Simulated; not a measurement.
**Hg2C (model cell, started as antifluorite): a soft mode frozen in**

Which phase does Hg2C (model cell, started as antifluorite) fall into along its unstable mode, and how much energy does it gain?

Main program and level: unnamed code; DFT PBE, scalar-relativistic, plane waves, PAW.

Report form: the programs' logs are mostly left out.

The structure was built from a prototype and need not be the compound's stable phase.

In doubt: the program warns that the response may not be converged on this k-mesh (step 9), which bears on the force constants and all frequencies.

**1. The structure**

The structure is cubic, space group Fm-3m (No. 225). Conventional cell: a = 6.064 Å, b = 6.064 Å, c = 6.064 Å, α = 90.00°, β = 90.00°, γ = 90.00°. Nearest to C lie 8 Hg at 2.63 Å. Nearest to Hg lie 4 C at 2.63 Å. Farther neighbours are not listed.

**2. Phonons on a q mesh**

The cell comes from relaxations at this level that are not shown. Stability and thermal properties need the whole zone. Linear response on a 4×4×4 q mesh gives force constants as far as a supercell of that size would.

Input file input.yaml:

```yaml
crystal:
  lattice:
    - [0.0, 3.0318533739, 3.0318533739]
    - [3.0318533739, 0.0, 3.0318533739]
    - [3.0318533739, 3.0318533739, 0.0]
  atoms:
    - { symbol: C, position: [0.0, 0.0, 0.0] }
    - { symbol: Hg, position: [0.25, 0.25, 0.25] }
    - { symbol: Hg, position: [0.75, 0.75, 0.75] }
kpoints:
  mp_grid: { grid: [12, 12, 12] }
hamiltonian:
  xc: pbe
scf:
  occupations: { method: methfessel_paxton, width: 0.2 }
output:
  eigenvalues: true
phonons:
  method: dfpt
  qmesh: [4, 4, 4]
  temperatures: { t_max: 1000, t_step: 50 }
  qpath:
    path:
      - [[0.0, 0.0, 0.0], [0.5, 0.0, 0.5], [0.625, 0.25, 0.625]]
      - [[0.375, 0.375, 0.75], [0.0, 0.0, 0.0], [0.5, 0.5, 0.5], [0.5, 0.25, 0.75], [0.5, 0.0, 0.5]]
    npoints: 10
```

Run with:

```bash
$ dft run input.yaml --threads 4 --pin off --max-ram 7168MiB --backend cpu --events-out ev --progress --plain --runs-dir out
```

Wall time 8.2 min (4 threads of Arm Neoverse V2, shared host); peak memory 4.8 GiB.

This step gave:

```yaml
volume_per_atom: 18.58 Å³
gap_on_the_k_mesh: 0 eV
sum_rule_residual_before_enforcement: 2.34e-5 eV/Å²
lowest_frequency_on_the_path: -245.9 cm⁻¹
point_group: m-3m
highest_frequency_on_the_path_or_at_a_solved_wavevector: 243.3 cm⁻¹
highest_optical_mode_at_the_zone_centre_no_lo_to_term: 86.43 cm⁻¹
lowest_optical_zone_centre_mode: -245.8 cm⁻¹
lowest_mode_on_the_q_mesh_acoustic_modes_at_gamma_apart: -245.8 cm⁻¹
```

Frequencies (cm⁻¹) solved at each irreducible wavevector; negative means imaginary. Frequencies by wavevector, by row:

| q in reciprocal lattice units | star | mode 1 | mode 2 | mode 3 | mode 4 | mode 5 | mode 6 | mode 7 | mode 8 | mode 9 |
| --- | --- | --- | --- | --- | --- | --- | --- | --- | --- | --- |
| 0 0 0 | 1 | -245.8 | -245.8 | -245.8 | 0 | 0 | 0 | 86.4 | 86.4 | 86.4 |
| 0 0 0.25 | 8 | -191.2 | -191.2 | 29.7 | 29.7 | 44.6 | 79 | 79 | 79.4 | 121.9 |
| 0 0 -0.5 | 4 | -214.5 | -214.5 | 42.5 | 52.2 | 52.2 | 63.4 | 63.4 | 85.3 | 173.1 |
| 0 0.25 0.25 | 6 | -130.8 | -130.8 | 12.3 | 12.3 | 54 | 77.8 | 87.5 | 87.5 | 157.2 |
| 0 0.25 -0.5 | 24 | -75.6 | -33.3 | 24.5 | 26.8 | 76.9 | 86.7 | 98.7 | 160.8 | 208.9 |
| 0 0.25 -0.25 | 12 | -63.3 | -33.3 | 50.5 | 58.5 | 59.9 | 73.6 | 90.5 | 163.8 | 172 |
| 0 -0.5 -0.5 | 3 | -52.4 | -35.5 | -35.5 | -20.9 | -20.9 | 108.7 | 108.7 | 114.2 | 238.6 |
| 0.25 -0.5 -0.25 | 6 | -54.2 | -19.7 | 57 | 57 | 87.1 | 104.4 | 192.9 | 212.5 | 212.5 |

Interpolated from a 4×4×4 q mesh. Phonon branches along the path, in cm⁻¹:

| point | branch 1 | branch 2 | branch 3 | branch 4 | branch 5 | branch 6 | branch 7 | branch 8 | branch 9 |
| --- | --- | --- | --- | --- | --- | --- | --- | --- | --- |
| Γ | -246 | -246 | -246 | 0 | 0 | 0 | 86 | 86 | 86 |
| halfway | -131 | -131 | 12 | 12 | 54 | 78 | 88 | 88 | 157 |
| X | -52 | -36 | -36 | -21 | -21 | 109 | 109 | 114 | 239 |
| halfway | -53 | -16 | -10 | 21 | 67 | 111 | 111 | 135 | 242 |
| U | -50 | 14 | 28 | 49 | 79 | 106 | 114 | 189 | 241 |
| jump to K | -50 | 14 | 28 | 49 | 79 | 106 | 114 | 189 | 241 |
| halfway | -142 | -59 | 46 | 52 | 63 | 69 | 70 | 82 | 129 |
| Γ | -246 | -246 | -246 | 0 | 0 | 0 | 86 | 86 | 86 |
| halfway | -191 | -191 | 30 | 30 | 45 | 79 | 79 | 79 | 122 |
| L | -214 | -214 | 42 | 52 | 52 | 63 | 63 | 85 | 173 |
| halfway | -59 | -29 | 24 | 55 | 60 | 86 | 96 | 138 | 203 |
| W | -54 | -20 | 57 | 57 | 87 | 104 | 193 | 212 | 212 |
| halfway | -53 | -20 | 25 | 65 | 75 | 110 | 136 | 148 | 242 |
| X | -52 | -36 | -36 | -21 | -21 | 109 | 109 | 114 | 239 |

Symmetry leaves 8 wavevectors to solve. The lowest mode among them, the acoustic zeros apart, lies at Γ and is imaginary, 245.8i cm⁻¹, so the energy falls along it.

**3. The mode frozen in, largest atomic shift 0 Å**

The mode followed lies at Γ with frequency 245.9i cm⁻¹ and is 3-fold degenerate, the softest among the wavevectors solved. At small amplitude the distorted cell has space group no. 107 by a symmetry search on the positions. The undistorted cell that holds it gives the zero of energy on the same k mesh.

input.yaml, the sections that differ from step 2:

```yaml
output:
  forces: true
  stress: true
  eigenvalues: true
# crystal, kpoints, hamiltonian, scf: as in step 2
# phonons: removed
```

The job ended after 1 s (4 threads; peak memory 0.38 GiB; 3.7 s of CPU time).

Numbers from this step:

* pressure: -2.48e-4 GPa
* energy from the undistorted cell: 0 meV/atom

The run ends at a pressure of 0.00 GPa.

**4. The mode frozen in, largest atomic shift 0.6 Å**

The atoms are moved along the unstable eigenvector, the largest shift by 0.6 Å, with the cell fixed.

input.yaml, the sections that differ from step 3:

```yaml
crystal:
  lattice:
    - [0.0, 3.0318533739, 3.0318533739]
    - [3.0318533739, 0.0, 3.0318533739]
    - [3.0318533739, 3.0318533739, 0.0]
  atoms:
    - { symbol: C, position: [-0.0989493762, 0.0989493762, -0.0989493762] }
    - { symbol: Hg, position: [0.2529624336, 0.2470375664, 0.2529624336] }
    - { symbol: Hg, position: [0.7529624336, 0.7470375664, 0.7529624336] }
# kpoints, hamiltonian, scf, output: as in step 3
```

It took 3.5 s on 4 threads; peak memory 0.51 GiB; 13 s of CPU time.

This step gave:

| Quantity | Value |
| --- | --- |
| pressure | 3.208 GPa |
| gap on the k-mesh | 0.2094 eV |
| energy from the undistorted cell | -128.7 meV/atom |

The energy, extrapolated to zero smearing, is -128.65 meV/atom against the undistorted cell.

The run ends at a pressure of 3.21 GPa, with forces up to 0.76 eV/Å.

**5. Energy along the mode, all amplitudes (two of the runs are shown above)**

An imaginary frequency means negative curvature, so the energy should fall and then rise again as anharmonic terms take over.

Numbers from this step:

- depth at the lowest point sampled: 128.7 meV/atom
- largest atomic shift at that point: 0.6 Å

Energy from the parent against largest atomic shift:

| largest atomic shift (Å) | energy from the parent (meV/atom) |
| --- | --- |
| 0.000 | 0 |
| 0.040 | -0.726 |
| 0.080 | -2.90 |
| 0.140 | -8.88 |
| 0.220 | -21.9 |
| 0.320 | -46.0 |
| 0.450 | -84.8 |
| 0.600 | -129 |

Displacement at unit largest shift by atom:

| atom | x (Å) | y (Å) | z (Å) | size |
| --- | --- | --- | --- | --- |
| C1 | 0.00 | -1.00 | 0.00 | 1.00 |
| Hg2 | 0.00 | 0.03 | 0.00 | 0.03 |
| Hg3 | 0.00 | 0.03 | 0.00 | 0.03 |

The lowest of the steps tried is the last one, at 0.6 Å, 129 meV/atom below the parent; the bottom of the well need not coincide with a step.

**6. Relaxing from the distorted cell**

Starting from the lowest point found, all atoms and the cell are let go, so that strain and other modes of the same symmetry can join in.

input.yaml: that of step 4 with these lines changed.

```diff
@@ -19 +19,6 @@
   eigenvalues: true
+relax:
+  adjacent_minimum: "off"
+  f_tol: 0.002
+  max_steps: 120
+  cell: { stress_tol: 0.03 }
```

Elapsed: 76 s, on 4 threads; peak memory 0.63 GiB; 5 min of CPU time.

The steps of the relaxation:

| step | energy less that of the first step (eV) | largest force component (eV/Å) | pressure (GPa) | volume (Å³) |
| --- | --- | --- | --- | --- |
| 1 | 0.0000 | 0.7566 | 3.21 | 55.74 |
| 2 | -0.1736 | 0.4183 | -1.95 | 61.81 |
| 3 | -0.2549 | 0.1044 | -1.22 | 63.18 |
| 4 | -0.2757 | 0.0046 | 1.00 | 63.21 |
| 5 | -0.2796 | 0.0021 | -0.06 | 63.60 |
| 6 | -0.2796 | 0.0007 | 0.00 | 63.63 |
| 7* | -0.2983 | 0.0050 | 0.38 | 63.63 |
| 8 | -0.3028 | 0.0080 | 0.28 | 64.66 |
| 9 | -0.3045 | 0.0018 | 0.04 | 66.10 |
| 10 | -0.3041 | 0.0411 | 0.01 | 66.35 |
| 11 | -0.3044 | 0.0011 | 0.02 | 66.23 |
| 12 | -0.3042 | 0.0003 | 0.01 | 66.48 |
| 13* | -0.3070 | 0.0013 | 0.01 | 66.48 |
| 14 | -0.3069 | 0.0000 | -0.01 | 66.67 |
| 15* | -0.3070 | 0.0001 | -0.02 | 66.67 |

Relaxation steps marked * repeat the geometry before them on a plane-wave basis chosen anew for their cell, so energy and pressure can jump there. Relaxation step 10 was tried and not accepted.

Forces are held to the 8 operations that the run works with; a distortion that breaks them can't arise in this run.

| cell as run | before | after | change |
| --- | --- | --- | --- |
| a (Å) | 4.288 | 4.725 | +10.2 % |
| b (Å) | 4.288 | 4.290 | +0.1 % |
| c (Å) | 4.288 | 4.725 | +10.2 % |
| α (°) | 60.00 | 63.00 | +5.0 % |
| β (°) | 60.00 | 54.01 | -10.0 % |
| γ (°) | 60.00 | 63.00 | +5.0 % |
| volume (Å³/atom) | 18.58 | 22.22 | +19.6 % |

The atoms that moved most (Å, as changes of fractional coordinates times the final cell):

| atom | dx | dy | dz | length |
| --- | --- | --- | --- | --- |
| C1 | 0.000 | -0.361 | 0.000 | 0.361 |
| Hg3 | 0.000 | 0.181 | 0.000 | 0.181 |
| Hg2 | 0.000 | 0.181 | 0.000 | 0.181 |

Final coordinates:

```
C Hg
1.0
     0.00000    3.62209    3.03373
     3.03373    0.00000    3.03373
     3.03373    3.62209    0.00000
C Hg
1 2
Direct
  0.85119 0.14881 0.85119
  0.27789 0.22211 0.27789
  0.77789 0.72211 0.77789
```

This step gave:

```
pressure          : -0.01508 GPa
volume per atom   : 22.22 Å³
gap on the k-mesh : 0.5292 eV
```

The distorted start has space group I4mm; the relaxation ends in I4mm.

**7. The new phase in its own primitive cell**

The relaxed structure is symmetrised, reduced to its primitive cell and relaxed tightly, as its phonons need.

Input file input.yaml:

```yaml
crystal:
  lattice:
    - [-2.1451734311, 2.1451734311, 3.6220858548]
    - [2.1451734311, -2.1451734311, 3.6220858548]
    - [2.1451734311, 2.1451734311, -3.6220858548]
  atoms:
    - { symbol: C, position: [0.8511879763, 0.8511879763, 0.0] }
    - { symbol: Hg, position: [0.2778937574, 0.7778937574, 0.5] }
    - { symbol: Hg, position: [0.7778937574, 0.2778937574, 0.5] }
kpoints:
  mp_grid: { grid: [10, 10, 10] }
hamiltonian:
  xc: pbe
scf:
  occupations: { method: fixed }
output:
  forces: true
  stress: true
  eigenvalues: true
relax:
  adjacent_minimum: "off"
  f_tol: 0.001
  max_steps: 60
  cell: { stress_tol: 0.01 }
```

The job ended after 22 s (4 threads; peak memory 0.51 GiB).

Little changed from the start: no atom moved by 0.005 Å and no cell edge by 0.1 %.

Numbers from this step:

```yaml
pressure: 8.44e-4 GPa
gap_on_the_k_mesh: 0.6019 eV
volume_per_atom: 22.23 Å³
direct_gap_on_mesh: 0.8526 eV
```

The largest force component left is 0.18 meV/Å and the pressure is 0.001 GPa, within the tolerances set. The cell now holds 22.23 Å³/atom.

**8. Modes of the new phase, k-mesh 10×10×10, occupations fixed**

A relaxed structure may still be a saddle point, so its zone-centre modes are computed. The response to a homogeneous field gives the Born charges and the dielectric tensor, and its change with displacement the Raman tensors.

Input file input.yaml:

```yaml
crystal:
  lattice:
    - [-2.144873902, 2.144873902, 3.6244437207]
    - [2.144873902, -2.144873902, 3.6244437207]
    - [2.144873902, 2.144873902, -3.6244437207]
  atoms:
    - { symbol: C, position: [0.8509810123, 0.8509810123, 0.0] }
    - { symbol: Hg, position: [0.2779972394, 0.7779972394, 0.5] }
    - { symbol: Hg, position: [0.7779972394, 0.2779972394, 0.5] }
kpoints:
  mp_grid: { grid: [10, 10, 10] }
hamiltonian:
  xc: pbe
scf:
  occupations: { method: fixed }
output:
  eigenvalues: true
phonons:
  method: dfpt
  dielectric: true
  rigid_motions: translations
  raman: true
```

The job ended after 4.7 min (4 threads; peak memory 3.7 GiB).

The run ended with an error after its SCF cycle had converged; no result of it is taken.

The program's message: “memory limit exceeded: the `dfpt response` phase needs 7.56 GiB against the run's memory maximum of 7.00 GiB; largest carriers: field second order 3.19 GiB, field directions in a basis 2.06 GiB, scf s …”

**9. Modes of the new phase, k-mesh 10×10×10, occupations fixed (run 2)**

A relaxed structure may still be a saddle point, so its zone-centre modes are computed. The response to a homogeneous field gives the Born charges and the dielectric tensor.

input.yaml: that of step 8 with these lines changed.

```diff
@@ -21,2 +21 @@
   rigid_motions: translations
-  raman: true
```

Elapsed: 4.6 min, on 4 threads; peak memory 3.7 GiB; 18 min of CPU time.

Numbers from this step:

```yaml
sum_rule_residual_before_enforcement: 6.68e-5 eV/Å²
miss_of_the_charge_sum_rule: 0.006844 e
estimated_error_of_the_dielectric_tensor: 0.1131
estimated_error_of_the_born_charges: 0.03873 e
point_group: 4mm
highest_optical_mode_at_the_zone_centre_no_lo_to_term: 448.0 cm⁻¹
lowest_optical_zone_centre_mode: -13.78 cm⁻¹
mean_high_frequency_dielectric_constant: 19.79
largest_born_charge_third_of_the_trace: -3.338 e
top_of_the_zone_centre_spectrum_with_the_field: 508.6 cm⁻¹
```

Patterns of degenerate modes are one choice out of their space. Modes at Γ, with each element's share of the kinetic energy (negative means imaginary):

| mode | frequency (cm⁻¹) | symmetry | C % | Hg % |
| --- | --- | --- | --- | --- |
| 1 | -13.8 | B1 | 0 | 100 |
| 2 | 0.0 | acoustic | 3 | 97 |
| 3 | 0.0 | acoustic | 3 | 97 |
| 4 | 0.0 | acoustic | 3 | 97 |
| 5 | 66.9 | E | 6 | 94 |
| 6 | 66.9 | E | 6 | 94 |
| 7 | 256.9 | A1 | 97 | 3 |
| 8 | 448.0 | E | 91 | 9 |
| 9 | 448.0 | E | 91 | 9 |

Displacements in mode 1 (-13.8 cm⁻¹), the largest set to 1:
```
C1   0.00  0.00  0.00
Hg2  0.00  0.00 -1.00
Hg3  0.00  0.00  1.00
```

Displacements in mode 8 (448.0 cm⁻¹), the largest set to 1:
```
C1   0.00  1.00  0.00
Hg2  0.00 -0.07  0.00
Hg3  0.00  0.01  0.00
```

Before it was imposed, the acoustic sum rule was missed by 6.7e-5 eV/Å² and the charge sum rule by 0.0068 e. Small misses are needed for a sound result but don't prove that mesh and cutoff are converged. The lowest optical mode is imaginary, 13.8i cm⁻¹, so the energy falls along it.

The log warns of the k mesh: “the force constants stand on the 10×10×10 k-mesh, whose period is 9.26 times the interband length at k = (0.0000, -0.5000, 0.0000), direct gap 1.230 eV, under 14: take them and everything formed from them as unconverged”.

**10. Outcome**

```yaml
unstable_mode_of_the_parent: q = (0, 0, 0), 246i cm⁻¹
depth_at_the_lowest_point_sampled: 129 meV/atom
largest_atomic_shift_at_that_point: 0.6 Å
space_group_reached_within_0p01_a: I4mm
energy_gained_over_the_parent_first_relaxation_on_the_mesh_of_the_frozen_mode: 231 meV/atom
volume_per_atom_phase_reached: 22.2 Å³
gap_on_the_k_mesh_phase_reached: 0.602 eV
lowest_optical_zone_centre_mode_phase_reached: -13.8 cm⁻¹
highest_optical_mode_at_the_zone_centre_no_lo_to_term_phase_reached: 448 cm⁻¹
```

In words: Along this mode the structure falls into I4mm, 231 meV/atom below the parent. At the parent's cell the well is 128.7 meV/atom deep on the steps tried, with its lowest point at a shift of 0.6 Å. That is the last step tried, so the steps alone don't bracket the bottom of the well. Relaxing atoms and cell changes the gain by +102.16 meV/atom against the lowest step (energies at zero smearing). The new phase still has an imaginary mode at the zone centre of its cell, so it is a saddle point on the way to a lower structure. Of the 3 patterns followed to their end from this parent, this one reaches the lowest energy. Each path keeps the symmetry of its pattern, so a lower phase may lie along a pattern not tried. With the field response the log warns that the k mesh is coarse for the force constants too, so the frequencies may not be converged. With no gap, or one that is small against the smearing, the frequencies hang on the k mesh and the smearing, most of all near Kohn anomalies. Spin-orbit coupling is left out, which can matter for the heavy elements here. The starting cell was built on a prototype and not taken from a measurement, so the phase need not exist.

[Logs are printed without paths, hosts, clocks, repeated set-up lines and the standing remarks that a program may print on its own settings, such as how far it seeks lower states.]

[Hosts, paths, dates, database ids (printed as entryN), source tags and the programs' standing remarks are cut or masked in the printed files.]
